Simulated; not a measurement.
Computed results, one entry a study.

```
! title: The black phosphorene monolayer under a gate
! method: plane-wave DFT, PBE-D3(BJ), built-in PAW (and 1 further level or step)
! program: unnamed code
! settings of one run: cutoff 420 eV, 32×44×1 k-mesh, Fermi-Dirac occupations, smearing width 0.02585 eV, 1 layers, stack black phosphorene monolayer, gates one, above, added electrons 0, PAW set soft 2, distance from the layer to a gate 6.5 Å
! cost: 12 runs, 11 min in all on 4 threads of Intel Xeon Platinum 8559C (Emerald Rapids), shared host (the runs of this entry)
! notes: The program’s warnings: structure snapped to symmetry.
! gap with uncharged gates: 0.731 eV
! gate voltage at 10×10¹³ holes per cm²: -10.28 V
! Fermi level shift at 10×10¹³ holes per cm²: -0.73 eV
! gate voltage at 10×10¹³ electrons per cm²: +9.07 V
! Fermi level shift at 10×10¹³ electrons per cm²: +0.60 eV
! total capacitance near 8×10¹³ holes per cm²: 1.61 µF/cm²
! mean quantum capacitance near 8×10¹³ holes per cm²: 51 µF/cm²
CELL_PARAMETERS angstrom
4.44222 0.00000 0.00000
0.00000 3.29534 0.00000
0.00000 0.00000 34.32276
ATOMIC_POSITIONS crystal
P 0.08260 0.00000 0.46908
P 0.41741 0.50000 0.46908
P 0.91740 0.00000 0.53092
P 0.58259 0.50000 0.53092
```

[Logs are printed without paths, hosts, clocks, repeated set-up lines and the standing remarks that a program may print on its own settings, such as how far it seeks lower states.]

[Hosts, paths, dates, database ids (printed as entryN), source tags and the programs' standing remarks are cut or masked in the printed files.]

[Maps of the electrostatic potential energy from the program leave out the sawtooth potential of an applied field or a dipole correction, so their vacuum need not be flat; planar profiles and work functions include it.]
